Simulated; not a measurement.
Entries from a set of simulations; values are calculated unless marked as measured.

```xyz
5
Lattice="3.010 0.000 0.000 -1.505 2.607 0.000 0.000 0.000 22.432" Properties=species:S:1:pos:R:3 subject="Ti2CO2 MXene monolayer in a perpendicular field" method="plane-wave DFT, PBE-D3(BJ), built-in PAW (set soft_1); PAW set soft_1 (and 1 further level or step)" program="unnamed code" settings_of_one_run="cutoff 420 eV, 18×18×1 k-mesh, smearing width 0.02585 eV, 1 layers, stack Ti2CO2 MXene monolayer, PAW set soft 1" cost="4 runs, 96 s in all on 2 threads of Intel Xeon 6975P-C (Granite Rapids), shared host (the runs of this entry)" notes="The program’s warnings: xc potential rough in thin density. Semilocal functionals give gaps that are too small, and excitons are not included. The MXene’s terminations sit over the metal atoms of its far layer; the site over carbon or nitrogen, which some compounds prefer, was not run." gap_without_field="0.304 eV" ionisation_energy_upper_face="5.83 eV" electron_affinity_upper_face="5.53 eV" equivalent_conductor_thickness_atoms_held="5.43 Å"
O     0.000    1.738    9.000
Ti    1.505    0.869    9.914
C     0.000    0.000   11.216
Ti    0.000    1.738   12.518
O     1.505    0.869   13.432
```

[Logs are printed without paths, hosts, clocks, repeated set-up lines and the standing remarks that a program may print on its own settings, such as how far it seeks lower states.]

[Hosts, paths, dates, database ids (printed as entryN), source tags and the programs' standing remarks are cut or masked in the printed files.]

[Maps of the electrostatic potential energy from the program leave out the sawtooth potential of an applied field or a dipole correction, so their vacuum need not be flat; planar profiles and work functions include it.]
